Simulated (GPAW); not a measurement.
# Screening of a field by V2NO2 MXene monolayer, part 2 of 2

Wanted: the out-of-plane polarisability of V2NO2 MXene monolayer.

GPAW 26.7.0; GPAW, PAW setups; layer in a repeated cell with vacuum, relaxation of atoms and in-plane cell (the session's first sound run).

So far. Step 5 (Field on): The dipole is now -0.0217 e Å, against 5.2e-4 in the run without a field. Step 8 (In a field): The dipole is now 0.0217 e Å, against 5.2e-4 in the run without a field.

## (9) In a field

Level of this step: GPAW, PAW setups; slab in vacuum (GPAW).

run.py

```python
import json
import numpy as np
from ase import Atoms
from gpaw import GPAW, PW
from gpaw.external import ConstantElectricField

slab = Atoms(
    ['O', 'V', 'N', 'V', 'O'],
    positions=[
        [-0.00000, 1.65969, 8.00000],
        [1.43733, 0.82984, 9.01419],
        [-0.00000, 0.00000, 10.19922],
        [-0.00000, 1.65969, 11.38425],
        [1.43733, 0.82984, 12.39844]],
    cell=[[2.87466, -0.0, 0.0], [-1.43733, 2.48953, 0.0], [0.0, 0.0, 20.3984]],
    pbc=[True, True, False],
    magmoms=[0.0, 2.0, 0.0, 2.0, 0.0])

slab.calc = GPAW(mode=PW(500), xc='PBE', kpts={'size': (12, 12, 1), 'gamma': True},
                 occupations={'name': 'fermi-dirac', 'width': 0.05}, nbands='160%',
                 convergence={'density': 1e-05}, maxiter=200,
                 poissonsolver={'dipolelayer': 'xy'},
                 external=ConstantElectricField(0.2, [0, 0, 1]),
                 symmetry={'tolerance': 1e-3}, txt='slab.txt')
result = {}
energy = slab.get_potential_energy()
fermi = slab.calc.get_fermi_level()
v = slab.calc.get_electrostatic_potential().mean((0, 1)) - fermi
n = slab.calc.get_pseudo_density().mean((0, 1))
L = slab.cell[2, 2]
z = np.arange(len(v)) * L / len(v)
low, high = slab.positions[:, 2].min(), slab.positions[:, 2].max()
below, above = np.interp([low - 5.8, high + 5.8], z, v)
slopes = [np.interp(x, z, np.gradient(v, z)) for x in (low - 5.8, high + 5.8)]
eps = np.array([[slab.calc.get_eigenvalues(k, s) for k in range(len(slab.calc.get_ibz_k_points()))]
                for s in range(slab.calc.get_number_of_spins())]) - fermi
top, bottom = eps[eps < 0].max(), eps[eps > 0].min()
dipole = slab.get_dipole_moment()[2]
print(f'energy {energy:.4f} eV, Fermi level {fermi:.4f} eV, dipole {dipole:.5f} e A')
print(f'potential 5.8 A off the faces, from the Fermi level: lower {below:.4f} eV, upper {above:.4f} eV')
print(f'slope of the potential there: lower {slopes[0]:.5f}, upper {slopes[1]:.5f} eV/A')
print(f'nearest levels on the mesh: {top:.4f} and {bottom:.4f} eV')
print('magnetic moment', round(slab.get_magnetic_moment(), 3))
result.update(energy=energy, fermi=fermi, dipole=dipole, below=below, above=above, slopes=slopes, edges=[top, bottom],
              z=z.tolist(), v=v.tolist(), n=n.tolist(), positions=slab.positions.tolist(),
              forces=slab.get_forces(apply_constraint=False).tolist(), moments=slab.get_magnetic_moments().tolist())
json.dump(result, open('result.json', 'w'))
```

Started as:

```
> OMP_NUM_THREADS=1 OPENBLAS_NUM_THREADS=1 python run.py
```

Output:

```text
energy -42.7254 eV, Fermi level -1.3728 eV, dipole 0.04337 e A
potential 5.8 A off the faces, from the Fermi level: lower 6.9019 eV, upper 5.8052 eV
slope of the potential there: lower -0.00101, upper 0.00102 eV/A
nearest levels on the mesh: -0.0617 and 0.0209 eV
magnetic moment -0.013
```

The job ended after 23 min (1 thread of Intel Xeon Platinum 8259CL at 2.50GHz (Skylake/Cascade Lake), shared host; peak memory 0.62 GiB).

The dipole is now 0.0434 e Å, against 5.2e-4 in the run without a field.

## (10) Field on

Edit run.py of step 9 so:

```diff
@@ -22,3 +22,3 @@
                  poissonsolver={'dipolelayer': 'xy'},
-                 external=ConstantElectricField(0.2, [0, 0, 1]),
+                 external=ConstantElectricField(0.3, [0, 0, 1]),
                  symmetry={'tolerance': 1e-3}, txt='slab.txt')
```

Output:

```text
energy -42.6926 eV, Fermi level -1.3532 eV, dipole 0.06506 e A
potential 5.8 A off the faces, from the Fermi level: lower 7.1555 eV, upper 5.5105 eV
slope of the potential there: lower -0.00101, upper 0.00102 eV/A
nearest levels on the mesh: -0.0028 and 0.0001 eV
magnetic moment 0.465
```

Wall time 25 min (1 thread); peak memory 0.63 GiB.

The electrostatic potential energy of an electron (without an applied field's), less the Fermi level, planar mean oscillates, so the rows of the table below give means over windows of 0.5 Å about each position, cut where the curve ends. Its maxima inside the range that stand out by 2 % of the span (Å: eV): 0.57: 7.16, 8.40: -9.86, 9.73: -8.52, 10.67: -8.80, 11.99: -10.9. Its minima: 8.03: -12.4, 9.07: -19.1, 10.20: -16.1, 11.43: -19.9, 12.37: -13.7.

Electrostatic potential energy of an electron (without an applied field's), less the Fermi level, planar mean against z; means over each step:

| z (Å) | electrostatic potential energy of an electron (without an applied field's), less the Fermi level, planar mean (eV) |
| --- | --- |
| 0.0 | 6.64 |
| 0.5 | 7.11 |
| 1.0 | 7.16 |
| 1.5 | 7.16 |
| 2.0 | 7.16 |
| 2.5 | 7.16 |
| 3.0 | 7.15 |
| 3.5 | 7.15 |
| 4.0 | 7.15 |
| 4.5 | 7.15 |
| 5.0 | 7.15 |
| 5.5 | 7.15 |
| 6.0 | 7.13 |
| 6.5 | 7.02 |
| 7.0 | 6.32 |
| 7.5 | 1.67 |
| 8.0 | -10.3 |
| 8.5 | -11.7 |
| 9.0 | -18.0 |
| 9.5 | -11.6 |
| 10.0 | -12.4 |
| 10.5 | -11.2 |
| 11.0 | -13.8 |
| 11.5 | -18.2 |
| 12.0 | -12.0 |
| 12.5 | -9.93 |
| 13.0 | 1.91 |
| 13.5 | 4.98 |
| 14.0 | 5.43 |
| 14.5 | 5.49 |
| 15.0 | 5.50 |
| 15.5 | 5.51 |
| 16.0 | 5.51 |
| 16.5 | 5.51 |
| 17.0 | 5.51 |
| 17.5 | 5.51 |
| 18.0 | 5.51 |
| 18.5 | 5.51 |
| 19.0 | 5.51 |
| 19.5 | 5.51 |
| 20.0 | 5.64 |

The dipole is now 0.0651 e Å, against 5.2e-4 in the run without a field.

## (11) The series

The members are put on one axis.

This step: induced dipole against applied field (GPAW 26.7.0).

Dipole along the normal against field:

| field (V/Å) | dipole along the normal (e·Å) |
| --- | --- |
| -0.200 | -0.0434 |
| -0.100 | -0.0217 |
| -0.050 | -0.0108 |
| 0.000 | 5.2e-4 |
| 0.050 | 0.0109 |
| 0.100 | 0.0217 |
| 0.200 | 0.0434 |
| 0.300 | 0.0651 |

## (12) What came out

| Property | Result |
| --- | --- |
| work function, upper and lower face | 6.324 and 6.337 eV |
| dipole along the normal | 5.2e-4 e Å |
| induced dipole per field | 0.217 e Å per V/Å |
| out-of-plane polarisability per area, α/(ε0 A) | 5.48 Å |

**Reading.** The field induces 0.217 e Å per V/Å, a polarisable thickness α/(ε0 A) of 5.48 Å beside 4.40 Å between the outermost nuclei. A perfect conductor would give the distance between its two image planes; a dielectric of thickness t gives t(1 - 1/ε). The induced dipole is linear in the field over this range. The small printed dipole stands for a step of -13 meV from the lower to the upper face, and the probes find -13 meV; values this small are near the numerical noise of both. One magnetic start was tried; another order may lie lower. The layer's cell and atoms come from the relaxation; spin-orbit coupling and temperature are left out.

[Logs are printed without paths, hosts, clocks, repeated set-up lines and the standing remarks that a program may print on its own settings, such as how far it seeks lower states.]

[Hosts, paths, dates, database ids (printed as entryN), source tags and the programs' standing remarks are cut or masked in the printed files.]
